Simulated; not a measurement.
# Quasi-harmonic thermodynamics of GaCo (Pm-3m)

Wanted: α(T), C_P(T) and B(T) of GaCo in the quasi-harmonic approximation.

Main program and level: unnamed code; DFT PBE, scalar-relativistic, plane waves, PAW.

### 1. The structure

It takes space group Pm-3m (No. 221, cubic). Conventional cell: a = 2.878 Å, b = 2.878 Å, c = 2.878 Å, α = 90.00°, β = 90.00°, γ = 90.00°. Nearest to Ga lie 8 Co at 2.49 Å. Nearest to Co lie 8 Ga at 2.49 Å. Farther neighbours are not listed.

### 2. Probe on a coarse mesh

Before spending time, one coarse run tells the gap and the pressure of the starting cell.

Input file input.yaml:

```yaml
crystal:
  lattice:
    - [2.878, 0.0, 0.0]
    - [0.0, 2.878, 0.0]
    - [0.0, 0.0, 2.878]
  atoms:
    - { symbol: Ga, position: [0.5, 0.5, 0.5] }
    - { symbol: Co, position: [0.0, 0.0, 0.0], spin: 3.0 }
kpoints:
  mp_grid: { grid: [6, 6, 6] }
hamiltonian:
  xc: pbe
scf:
  occupations: { method: gaussian, width: 0.1 }
  lower_state_search: "off"
output:
  forces: true
  stress: true
  eigenvalues: true
  populations: true
magnetization:
  spin_polarized: true
```

On the command line:

```bash
> dft run input.yaml --threads 4 --pin off --max-ram 8192MiB --backend cpu --events-out ev --progress --plain --runs-dir out
```

Numbers of over 12 decimals in the logs are rounded to 6 here.

Output:

```text
Engine: dft, aarch64-unknown-linux-gnu
Pseudopotentials: kind: paw
Pseudopotential: Ga, paw, valence charge 13, recommended cutoff 420 eV (normal), Ga.paw
Pseudopotential: Co, paw, valence charge 17, recommended cutoff 420 eV (normal), Co.paw
Functional definition: PBE
  parameter kappa = 0.804
  parameter beta = 0.066725
  exchange = pbe_x(kappa = kappa, mu = beta*pi^2/3)
  correlation = pbe_c(beta = beta)
Crystal: 2 atoms, lattice volume = 23.838 Å³
Basis set: ecut = 420 eV, 461 PW (Γ), exchange–correlation on 40×40×40 points (8 copies of the dense FFT grid, shifted against one another)
Bands: 21, of which v1, the nominal top of the filled ones, is band 15 counted from 1 (14 counted from 0)
Symmetry: 48 space group operations
Space group: Pm-3m (ITA 221), of the structure as read, at distance tolerance 2.9e-5 Å
Magnetic group: BNS 221.92 (UNI 1594), of the structure as read, at distance tolerance 2.9e-5 Å
k-points: 20 of 216
Non-local potential: Ga, projectors of the file, l = 0: 2, l = 1: 2, l = 2: 3, l = 3: 1
Non-local potential: Co, projectors of the file, l = 0: 3, l = 1: 2, l = 2: 3, l = 3: 1
PAW form: soft (Blöchl's): semilocal exchange-correlation on the pseudo side does not see the compensation charge
PAW one-centre angular grid: Ga, 590 points (default); XC on 64 Gauss nodes
PAW one-centre angular grid: Co, 590 points (default); XC on 64 Gauss nodes
Initial density: superposition of atomic densities (chi_scale 0.1, normalization cell)
Starting moments: Σ|m| = 3 μB on 1 of 2 sites
Initial wavefunctions: pseudopotential atomic-orbital guess
Functional: x = pbe(κ = 0.804, μ = 0.219515), c = pbe(β = 0.066725)
SCF iter   1: F=—  HF=-8909.377459 eV  |F-HF|=—  |Δ(HF+E_count)|=         —  Δρ=1.97e-1 (↑9.98e-2 ↓1.97e-1)  dr2=2.97e0  dr2_m=4.65e0  M=1.112 μB ∫|m|=1.391 μB  β_m=0.30  ethr=3.10e-3  ⟨swp⟩=5.9  Hψ=3601  notcnv=0
preconditioner: auto → none  [metal: Δε(μ)=0.014 eV  Ē_g=15.703 eV  σ=0.100 eV  W_gap=0.08  n_scr=6 (ndim 8)  ℏωp=35.7 eV  f_vac=0.000  D(μ)=2.26/eV (n_scr^D=26)  sad-step TF]
SCF iter   2: F=—  HF=-8909.020159 eV  |F-HF|=—  |Δ(HF+E_count)|=   3.57e-1  Δρ=1.38e-1 (↑1.38e-1 ↓1.16e-1)  dr2=3.43e-1  dr2_m=3.44e0  M=1.324 μB ∫|m|=1.648 μB  β_m=0.30  ethr=3.10e-3  ⟨swp⟩=2.5  Hψ=1615  notcnv=0  defer=59
Mixer restart at iter 2: flushing history
spin-set hold released at iteration 2 (the charge has settled, or the pull on large starting moments outlasts its swing): the magnetisation degrees of freedom join the quasi-Newton model from the next iteration; the mixer history was flushed
SCF iter   3: F=—  HF=-8909.139004 eV  |F-HF|=—  |Δ(HF+E_count)|=   1.19e-1  Δρ=1.05e-1 (↑1.05e-1 ↓1.03e-1)  dr2=1.33e-1  dr2_m=2.34e0  M=1.178 μB ∫|m|=1.493 μB  β_m=0.55  ethr=1.14e-3  ⟨swp⟩=2.5  Hψ=1321  notcnv=0  defer=58
SCF iter   4: F=—  HF=-8910.348536 eV  |F-HF|=—  |Δ(HF+E_count)|=    1.21e0  Δρ=1.38e-1 (↑1.38e-1 ↓5.59e-2)  dr2=5.84e0  dr2_m=3.93e-1  M=0.554 μB ∫|m|=0.911 μB  β_m=0.44  ethr=4.44e-4  ⟨swp⟩=3.2  Hψ=1835  notcnv=0  defer=58
SCF iter   5: F=—  HF=-8909.712194 eV  |F-HF|=—  |Δ(HF+E_count)|=   6.36e-1  Δρ=4.56e-2 (↑9.35e-3 ↓4.56e-2)  dr2=2.06e-1  dr2_m=1.38e-1  M=0.343 μB ∫|m|=0.600 μB  β_m=0.46  ethr=4.44e-4  ⟨swp⟩=3.0  Hψ=2064  notcnv=0  defer=56
SCF iter   6: F=—  HF=-8909.691138 eV  |F-HF|=—  |Δ(HF+E_count)|=   2.11e-2  Δρ=7.54e-3 (↑7.46e-3 ↓7.54e-3)  dr2=1.97e-2  dr2_m=7.93e-3  M=0.248 μB ∫|m|=0.393 μB  β_m=0.51  ethr=4.44e-4  ⟨swp⟩=2.5  Hψ=1737  notcnv=0  defer=55
SCF iter   7: F=—  HF=-8909.693575 eV  |F-HF|=—  |Δ(HF+E_count)|=   2.44e-3  Δρ=6.54e-3 (↑2.43e-3 ↓6.54e-3)  dr2=8.22e-3  dr2_m=2.03e-3  M=0.250 μB ∫|m|=0.387 μB  β_m=0.72  ethr=6.58e-5  ⟨swp⟩=2.0  Hψ=1299  notcnv=0  defer=55
SCF iter   8: F=—  HF=-8909.694747 eV  |F-HF|=—  |Δ(HF+E_count)|=   1.17e-3  Δρ=2.04e-3 (↑1.58e-3 ↓2.04e-3)  dr2=1.17e-3  dr2_m=1.82e-4  M=0.248 μB ∫|m|=0.359 μB  β_m=0.84  ethr=2.74e-5  ⟨swp⟩=1.5  Hψ=840  notcnv=0  defer=55
SCF iter   9: F=—  HF=-8909.694976 eV  |F-HF|=—  |Δ(HF+E_count)|=   2.29e-4  Δρ=4.67e-4 (↑3.16e-4 ↓4.67e-4)  dr2=5.45e-5  dr2_m=2.22e-5  M=0.246 μB ∫|m|=0.345 μB  β_m=0.92  ethr=3.91e-6  ⟨swp⟩=2.3  Hψ=1282  notcnv=0  defer=55
SCF iter  10: F=—  HF=-8909.694999 eV  |F-HF|=—  |Δ(HF+E_count)|=   2.35e-5  Δρ=9.46e-5 (↑9.46e-5 ↓6.85e-5)  dr2=1.63e-6  dr2_m=1.23e-6  M=0.246 μB ∫|m|=0.342 μB  β_m=0.96  ethr=1.82e-7  ⟨swp⟩=2.1  Hψ=1018  notcnv=0  defer=55
SCF iter  11: F=—  HF=-8909.695001 eV  |F-HF|=—  |Δ(HF+E_count)|=   1.86e-6  Δρ=4.50e-5 (↑2.89e-5 ↓4.50e-5)  dr2=8.00e-8  dr2_m=2.86e-7  M=0.245 μB ∫|m|=0.340 μB  β_m=0.98  ethr=3.33e-10  ⟨swp⟩=7.9  Hψ=4289  notcnv=0
iter 12 did not close the SCF: its close was put off for a magnetic moment that had not settled (scf_convergence_deferred on its scf_iter line)
SCF iter  12: F=-8909.695001 eV  HF=-8909.695001 eV  |F-HF|=4.73e-8  |Δ(HF+E_count)|=   1.48e-7  Δρ=9.10e-6 (↑5.74e-6 ↓9.10e-6)  dr2=2.13e-8  dr2_m=4.86e-9  M=0.245 μB ∫|m|=0.340 μB  β_m=0.83  ethr=2.67e-10  ⟨swp⟩=3.9  Hψ=2416  notcnv=0
SCF iter  13: F=-8909.695001 eV  HF=-8909.695001 eV  |F-HF|=1.46e-11  |Δ(HF+E_count)|=   1.27e-8  Δρ=1.10e-6 (↑6.41e-7 ↓1.10e-6)  dr2=1.29e-10  dr2_m=1.09e-10  M=0.245 μB ∫|m|=0.340 μB  ethr=7.10e-11  ⟨swp⟩=2.2  Hψ=2633  notcnv=0
SCF 1 converged in 13 iterations: F = -8909.695001 eV  dr2 = 1.29e-10
  greatest PAW one-centre occupation: 1.001 electrons in one spin orbital (limit 2), on the Co atom at site 1 (counted from 0), in its partial waves of l = 1
SCF converged after 13 iterations
Magnetization: 0.2455 μB (15.1227 up, 14.8773 down)
Absolute magnetization: 0.3399 μB (∫|ρ↑−ρ↓|, with the PAW one-centre terms)
Spin contamination: 0.0059 ħ² per cell (⟨S²⟩ above its minimum at these occupations)
Per-site moments (μB) at R_I (Å): [(-0.014193, 1.028124), (0.290856, 1.028124)]
Free energy (F): -8909.695001 eV
Harris-Foulkes:  -8909.695001 eV  (|F-HF|=1.46e-11)
Internal energy: -8909.688721 eV  (E = F + TS)
E sigma→0 (E₀):  -8909.691861 eV
Entropy (-TS):   -0.006280 eV (-3.140 meV/atom)
Fermi energy:    16.806140 eV
--- Per-component energies (eV) ---
  E_band       = -216.590629
  E_kinetic    = 573.399250
  E_local      = -4482.936172  (includes V_loc(G=0)·N_el)
  E_nonlocal   = 884.557799
  E_hartree    = 1990.306903
  E_xc         = -228.968341
  E_vxc        = -264.530504  (∫ρ·V_xc dr)
  E_paw        = -3508.431719  (= ΣΔE_a)
  E_vpaw       = -907.695661  (= ΣTr[D̂ρ^β])
  E_aug_tail   = -0.000032  (compensation charges beyond the density's cutoff)
  E_ewald      = -4137.616408
  E_smearing   = -0.006280  (= −TS)
  E_closure    = 0.000000  (closes the sum)
  Σ components = -8909.695001   (vs F -8909.695001, Δ=0.00e0)
--- Forces (eV/Å), atoms counted from 1 ---
  atom   1  Ga     0.00000000    -0.00000000     0.00000000
  atom   2  Co    -0.00000000    -0.00000000    -0.00000000
  max |Σ_I F_I| component: 3.46e-29 eV/Å
--- Stress (GPa, compression-positive) ---
        0.908774       0.000000       0.000000
       -0.000000       0.908774       0.000000
        0.000000       0.000000       0.908774
  P = ⅓ Tr σ = 0.9088 GPa (9.088 kbar)
--- Band table (eV; the first three rows and the last of 40) ---
  k-point 0 ↑: bands = [... 11 lower, 14.1486, 16.0795, 16.0795, 16.0795, 22.0989, 22.0989, 22.0989, 27.8428, ... 2 higher]
  k-point 1 ↑: bands = [... 11 lower, 14.2003, 15.7761, 15.7761, 16.0809, 19.3226, 22.9790, 22.9790, 27.9460, ... 2 higher]
  k-point 2 ↑: bands = [... 11 lower, 14.3074, 15.2846, 15.2846, 16.0837, 17.0503, 25.1869, 25.1869, 28.2324, ... 2 higher]
  k-point 19 ↓: bands = [... 11 lower, 12.8292, 16.9615, 16.9615, 17.5520, 20.7084, 20.7084, 20.7084, 21.7307, ... 2 higher]
--- Löwdin populations: 2 sites ---
  site symbol       q [e]    m [muB]
     0     Ga     13.3942    -0.0323
     1     Co     16.4794     0.2874
  spilling = 0.004212 (of n_electrons = 30.000000)
```

Elapsed: 0.83 s, on 4 threads of Arm Neoverse V1, shared host; peak memory 0.29 GiB; 2.6 s of CPU time.

Reading the cycles: dr2 is the Hartree energy of the density residual (eV), the measure of convergence; HF is the Harris–Foulkes estimate of the energy, which meets the free energy F at convergence.

Numbers from this step:

| Property | Result |
| --- | --- |
| magnetization | 0.2455 μB |
| absolute magnetization | 0.3399 μB |
| site moments | -0.01419, 0.2909 μB |
| pressure | 0.9088 GPa |
| volume per atom | 11.92 Å³ |
| gap on the k-mesh | 0 eV |

Site moment by atom:

```csv
atom,site moment (μB)
Ga1,-0.014
Co2,0.291
```

The start is under 0.91 GPa at this level and looks like a metal on this mesh.

### 3. Relaxation

The vibrations must be taken about the equilibrium of this functional, not about the starting cell, so the structure is relaxed.

Input file input.yaml:

```yaml
crystal:
  lattice:
    - [2.878, 0.0, 0.0]
    - [0.0, 2.878, 0.0]
    - [0.0, 0.0, 2.878]
  atoms:
    - { symbol: Ga, position: [0.5, 0.5, 0.5] }
    - { symbol: Co, position: [0.0, 0.0, 0.0], spin: 0.32 }
kpoints:
  mp_grid: { grid: [14, 14, 14] }
hamiltonian:
  xc: pbe
scf:
  occupations: { method: gaussian, width: 0.1 }
output:
  forces: true
  stress: true
  eigenvalues: true
  populations: true
  write_density: true
  write_potential: true
  elf: true
  volumetric_format: npy
magnetization:
  spin_polarized: true
relax:
  adjacent_minimum: "off"
  f_tol: 0.005
  max_steps: 80
  cell: { stress_tol: 0.05 }
```

Output:

```text
[...]
Crystal: 2 atoms, lattice volume = 23.838 Å³
Basis set: ecut = 420 eV, 461 PW (Γ), exchange–correlation on 40×40×40 points (8 copies of the dense FFT grid, shifted against one another)
Bands: 20, of which v1, the nominal top of the filled ones, is band 15 counted from 1 (14 counted from 0)
Symmetry: 48 space group operations
[...]
k-points: 120 of 2744
[...]
Starting moments: Σ|m| = 0.32 μB on 1 of 2 sites
[...]
iter 1 solved again at ethr=1.92e-3 eV; its pass at ethr=3.10e-3 eV (dr2=5.76e-1 eV) is discarded
[...]
SCF iter  15: F=-8909.684334 eV  HF=-8909.684334 eV  |F-HF|=3.64e-11  |Δ(HF+E_count)|=  1.40e-10  Δρ=5.37e-7 (↑5.37e-7 ↓2.74e-7)  dr2=2.68e-11  dr2_m=3.04e-11  M=0.069 μB ∫|m|=0.089 μB  ethr=5.76e-12  ⟨swp⟩=6.9  Hψ=25532  notcnv=0
SCF 1 converged in 15 iterations: F = -8909.684334 eV  dr2 = 2.68e-11
[...]
relax step   1: F+E_penalty+E_count = -8909.68433364 eV  Δ(F+E_penalty+E_count) = +0.000e0 eV  max|allowed force component| = 2.367e-30 eV/Å  Δτ_max = 0.0000 Å  P = +0.693 GPa  Ω = 23.838 Å³  (15 SCF iters, dr2 threshold 1.00e-7 eV, accepted)
Crystal: 2 atoms, lattice volume = 23.898 Å³
[...]
Starting moments: Σ|m| = 0.32 μB on 1 of 2 sites; this step starts from the density that it was given
[...]
SCF iter  11: F=-8909.684464 eV  HF=-8909.684464 eV  |F-HF|=1.06e-10  |Δ(HF+E_count)|=  4.29e-10  Δρ=6.35e-7 (↑2.55e-7 ↓6.35e-7)  dr2=1.11e-10  dr2_m=8.89e-12  M=0.075 μB ∫|m|=0.096 μB  ethr=1.16e-12  ⟨swp⟩=4.3  Hψ=25030  notcnv=0
SCF 2 converged in 11 iterations: F = -8909.684464 eV  dr2 = 1.11e-10
relax step   2: F+E_penalty+E_count = -8909.68446354 eV  Δ(F+E_penalty+E_count) = -1.299e-4 eV  max|allowed force component| = 1.545e-30 eV/Å  Δτ_max = 0.0000 Å  P = +0.248 GPa  Ω = 23.898 Å³  energy of the carried Pulay correction = -4.617e-5 eV  (11 SCF iters, dr2 threshold 2.00e-7 eV, accepted)
Crystal: 2 atoms, lattice volume = 23.932 Å³
[...]
SCF iter  11: F=-8909.684464 eV  HF=-8909.684464 eV  |F-HF|=5.38e-8  |Δ(HF+E_count)|=   2.23e-7  Δρ=9.66e-6 (↑9.66e-6 ↓8.94e-6)  dr2=6.03e-8  dr2_m=4.56e-11  M=0.077 μB ∫|m|=0.099 μB  ethr=1.22e-11  ⟨swp⟩=4.9  Hψ=28318  notcnv=0
SCF 3 converged in 11 iterations: F = -8909.684464 eV  dr2 = 6.03e-8
relax step   3: F+E_penalty+E_count = -8909.68446382 eV  Δ(F+E_penalty+E_count) = -2.824e-7 eV  max|allowed force component| = 2.892e-30 eV/Å  Δτ_max = 0.0000 Å  P = +0.001 GPa  Ω = 23.932 Å³  energy of the carried Pulay correction = -7.192e-5 eV  (11 SCF iters, dr2 threshold 1.53e-7 eV, accepted)
[...]
SCF iter  10: F=-8909.684530 eV  HF=-8909.684530 eV  |F-HF|=0.00e0  |Δ(HF+E_count)|=  3.64e-12  Δρ=1.52e-8 (↑5.61e-9 ↓1.52e-8)  dr2=5.64e-14  dr2_m=6.27e-15  M=0.077 μB ∫|m|=0.099 μB  ethr=1.00e-12  ⟨swp⟩=3.8  Hψ=18432  notcnv=0
SCF 4 converged in 10 iterations: F = -8909.684530 eV  dr2 = 5.64e-14
relax step   4: F+E_penalty+E_count = -8909.68453003 eV  Δ(F+E_penalty+E_count) = -6.621e-5 eV  max|allowed force component| = 2.827e-30 eV/Å  Δτ_max = 0.0000 Å  P = +0.003 GPa  Ω = 23.932 Å³  stress off target by 2.55e-3 GPa  SCF on the basis re-selected at this cell (its energy is not comparable with the rows above)  (10 SCF iters)
basis re-selected at this cell: Δ(F+E_penalty+E_count) = -6.621e-5 eV, ΔP = +0.002 GPa vs the last step (what re-selecting the basis moved, of the pressure what is left beyond the Pulay correction that the steps carried, after the strain that the cell walked since its last selection, with what the two solves' SCF thresholds leave and, on support functions, any second-order correction that the steps lacked; it is no m [...]
SCF converged after 10 iterations
Magnetization: 0.0774 μB (15.0387 up, 14.9613 down)
Absolute magnetization: 0.0992 μB (∫|ρ↑−ρ↓|, with the PAW one-centre terms)
[...]
Per-site moments (μB) at R_I (Å): [(-0.00312365, 1.029468), (0.087866, 1.029468)]
Free energy (F): -8909.684530 eV
[...]
Internal energy: -8909.677392 eV  (E = F + TS)
E sigma→0 (E₀):  -8909.680961 eV
Entropy (-TS):   -0.007138 eV (-3.569 meV/atom)
Fermi energy:    16.846946 eV
[...]
--- Stress (GPa, compression-positive) ---
        0.002548      -0.000000       0.000000
       -0.000000       0.002548      -0.000000
        0.000000      -0.000000       0.002548
  P = ⅓ Tr σ = 0.0025 GPa (0.025 kbar)
--- Band table (eV; the first three rows and the last of 240) ---
  k-point 0 ↑: bands = [... 11 lower, 14.2375, 16.0844, 16.0844, 16.0844, 21.9934, 21.9934, 21.9934, 27.7728, ... 1 higher]
  k-point 1 ↑: bands = [... 11 lower, 14.2481, 16.0191, 16.0191, 16.0847, 21.2455, 22.1641, 22.1641, 27.7903, ... 1 higher]
  k-point 2 ↑: bands = [... 11 lower, 14.2782, 15.8485, 15.8485, 16.0856, 19.7680, 22.6512, 22.6512, 27.8428, ... 1 higher]
  k-point 119 ↓: bands = [... 11 lower, 12.7604, 16.7199, 16.7199, 17.4510, 20.6312, 20.6312, 20.6312, 21.6180, ... 1 higher]
--- Relaxed structure (3 steps of the walk, 3 accepted, 1 SCFs on fresh bases) ---
  F+E_penalty+E_count = -8909.68453003 eV   max|allowed force component| = 2.827e-30 eV/Å   (the final SCF, on the basis selected at the relaxed cell)
  cell:  # Å, volume = 23.9317 Å³
    - [2.881762, 0, 0]
    - [0, 2.881762, 0.0]
    - [0, 0.0, 2.881762]
  atoms:
    - { symbol: Ga, position: [0.5, 0.5, 0.5] }
    - { symbol: Co, position: [0, 0, 0] }
--- Löwdin populations: 2 sites ---
  site symbol       q [e]    m [muB]
     0     Ga     13.3875    -0.0060
     1     Co     16.4856     0.0861
  spilling = 0.004232 (of n_electrons = 30.000000)
```

It took 11 s on 4 threads; peak memory 0.42 GiB.

The steps of the relaxation:

```csv
step,energy less that of the first step (eV),largest force component (eV/Å),pressure (GPa),volume (Å³)
1,0.0000,0.0000,0.69,23.84
2,-0.0001,0.0000,0.25,23.90
3,-0.0001,0.0000,0.00,23.93
4*,-0.0002,0.0000,0.00,23.93
```

Relaxation steps marked * repeat the geometry before them on a plane-wave basis chosen anew for their cell, so energy and pressure can jump there.

The run keeps the 48 symmetry operations that it works with, so distortions that break them were not tested.

```csv
"conventional cell, symmetrised",before,after,change
a (Å),2.878,2.882,+0.1 %
b (Å),2.878,2.882,+0.1 %
c (Å),2.878,2.882,+0.1 %
volume (Å³/atom),11.92,11.97,+0.4 %
```

The relaxed structure:

```cif
data_structure
_symmetry_space_group_name_H-M 'P 1'
_symmetry_Int_Tables_number 1
_cell_length_a 2.8818
_cell_length_b 2.8818
_cell_length_c 2.8818
_cell_angle_alpha 90.000
_cell_angle_beta 90.000
_cell_angle_gamma 90.000
_cell_volume 23.93
loop_
_atom_site_label
_atom_site_type_symbol
_atom_site_fract_x
_atom_site_fract_y
_atom_site_fract_z
_atom_site_occupancy
Ga1 Ga 0.50000 0.50000 0.50000 1
Co2 Co 0.00000 0.00000 0.00000 1
```

Numbers from this step:

```
magnetization          : 0.07738 μB
absolute magnetization : 0.09916 μB
site moments           : -0.003124, 0.08787 μB
pressure               : 0.002548 GPa
volume per atom        : 11.97 Å³
```

Spin density in the ac plane at fractional y = 0.500, with atoms of Ga within 0.2 Å of it.

Ten even steps from '0' (-1.44 × 1e-3 e/Å³) to '9' (-0.37 × 1e-3 e/Å³):
```
112357899875321
122467899876422
334568999986543
556689999998665
777899999999877
888999855899988
999999500599999
999999500599999
888999855899988
777899999999877
556689999998665
334568999986543
122467899876422
112357899875321
011357899875311
```
Columns run along a (2.9 Å), rows up along c (2.9 Å). Atoms in or near the plane, at fractional coordinates: Ga at (0.50, 0.50).

Electrostatic potential energy in the ac plane at fractional y = 0.500, with atoms of Ga within 0.2 Å of it. With pseudopotentials it is smooth inside the atoms' cores, unlike the true potential.

Ten even steps from '_' (-6 eV) to '@' (18 eV):
```
@@@@@@@@@@@@@@@@@@@@@@@@@@@@@@
@@@@@@@@@@%%########%%@@@@@@@@
@@@@@@%%##**==----==**##%%@@@@
@@@@@@##++::..____..::++##@@@@
@@@@%%**::____________::**%%@@
@@@@##==..____________..==##@@
@@@@##--________________--##@@
@@@@##--________________--##@@
@@@@##==..____________..==##@@
@@@@%%**::____________::**%%@@
@@@@@@##++::..____..::++##@@@@
@@@@@@%%##**==----==**##%%@@@@
@@@@@@@@@@%%########%%@@@@@@@@
@@@@@@@@@@@@@@@@@@@@@@@@@@@@@@
@@@@@@@@@@@@@@@@@@@@@@@@@@@@@@
```
Columns run along a (2.9 Å; values clipped at the 3rd and 97th percentile), rows up along c (2.9 Å). Atoms in or near the plane, at fractional coordinates: Ga at (0.50, 0.50).

Valence density in the ac plane at fractional y = 0.500, with atoms of Ga within 0.2 Å of it. It is the smooth field of the valence electrons, not physical close to the nuclei.

Ten steps, logarithmic in the rise over the least value, from '0' (0 e/Å³) to '9' (38 e/Å³):
```
000000000000000
000000000000000
000000111100000
000001222210000
000012455421000
000124688642100
000125899852100
000125899852100
000124688642100
000012455421000
000001222210000
000000111100000
000000000000000
000000000000000
000000000000000
```
Columns run along a (2.9 Å), rows up along c (2.9 Å). Atoms in or near the plane, at fractional coordinates: Ga at (0.50, 0.50).

(Part 1 of 3 ends here.)

[Logs are printed without paths, hosts, clocks, repeated set-up lines and the standing remarks that a program may print on its own settings, such as how far it seeks lower states.]

[Hosts, paths, dates, database ids (printed as entryN), source tags and the programs' standing remarks are cut or masked in the printed files.]

[A step with changed settings may run another functional than the one named; its input shows which.]
